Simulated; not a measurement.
# Is the response still linear at 0.5 V/Å? 1T-GeI2 monolayer

The dipole of a slab grows in proportion to a weak field along its normal. Does the weak-field slope carry to a strong field?

**Method.** Plane waves with PAW datasets (the program's set soft_2), PBE-D4; atoms held at their relaxed places, 18 Å of vacuum, dipole correction, cell area 15.33 Å², 12×12 k-points, smearing 0.05 eV. Without field the slab has a gap of 2.15 eV.

```
  run  field (V/Å)  dipole (e·Å)
run 1        −0.10      −0.04829
run 2         0.00       0.00000
run 3         0.10       0.04829
run 4         0.50             ?
```

Q: Estimate the withheld value from the rows shown.

A least-squares line through the 3 rows shown has slope 0.482900 and intercept 0.000000; no row lies more than 0.00001 e·Å off it. A perfect conductor with that slope would be 180.95 × 0.48290 / 15.33 = 5.70 Å thick. At 0.50 it gives 0.482900 × 0.50 + 0.000000 = 0.24145 e·Å, beyond the rows fitted. Rounding and scatter of the rows alone allow about ±0.00002 e·Å there.

The run itself gives 0.24174 e·Å: a miss of +0.00029 e·Å. That is under 1 % of the induced dipole, so the response is still linear.

Caveats: Ions are held, so this is the electronic response. Of the series that stay linear within 1 %, this collection keeps about one in seven, and it keeps all that bend. Spin-orbit coupling is left out, which changes the bands of elements this heavy.

Measured cost of this study's runs, whether or not they are used above (GeI2, 3 atoms, k-mesh 12×12×1, cutoff 420 eV), all on 4 threads of Intel Xeon at 2.70GHz, shared host:

| run | level | runs | wall time |
| --- | --- | --- | --- |
| cell relaxation | PBE-D4 | 1 | 82 s |
| SCF, bands and DOS | PBE-D4 | 2 | 21 to 24 s each |
| SCF and bands | PBE-D4 | 3 | 14 to 18 s each |
| SCF and bands | PBE, spin-orbit | 2 | 79 to 99 s each |

[Logs are printed without paths, hosts, clocks, repeated set-up lines and the standing remarks that a program may print on its own settings, such as how far it seeks lower states.]
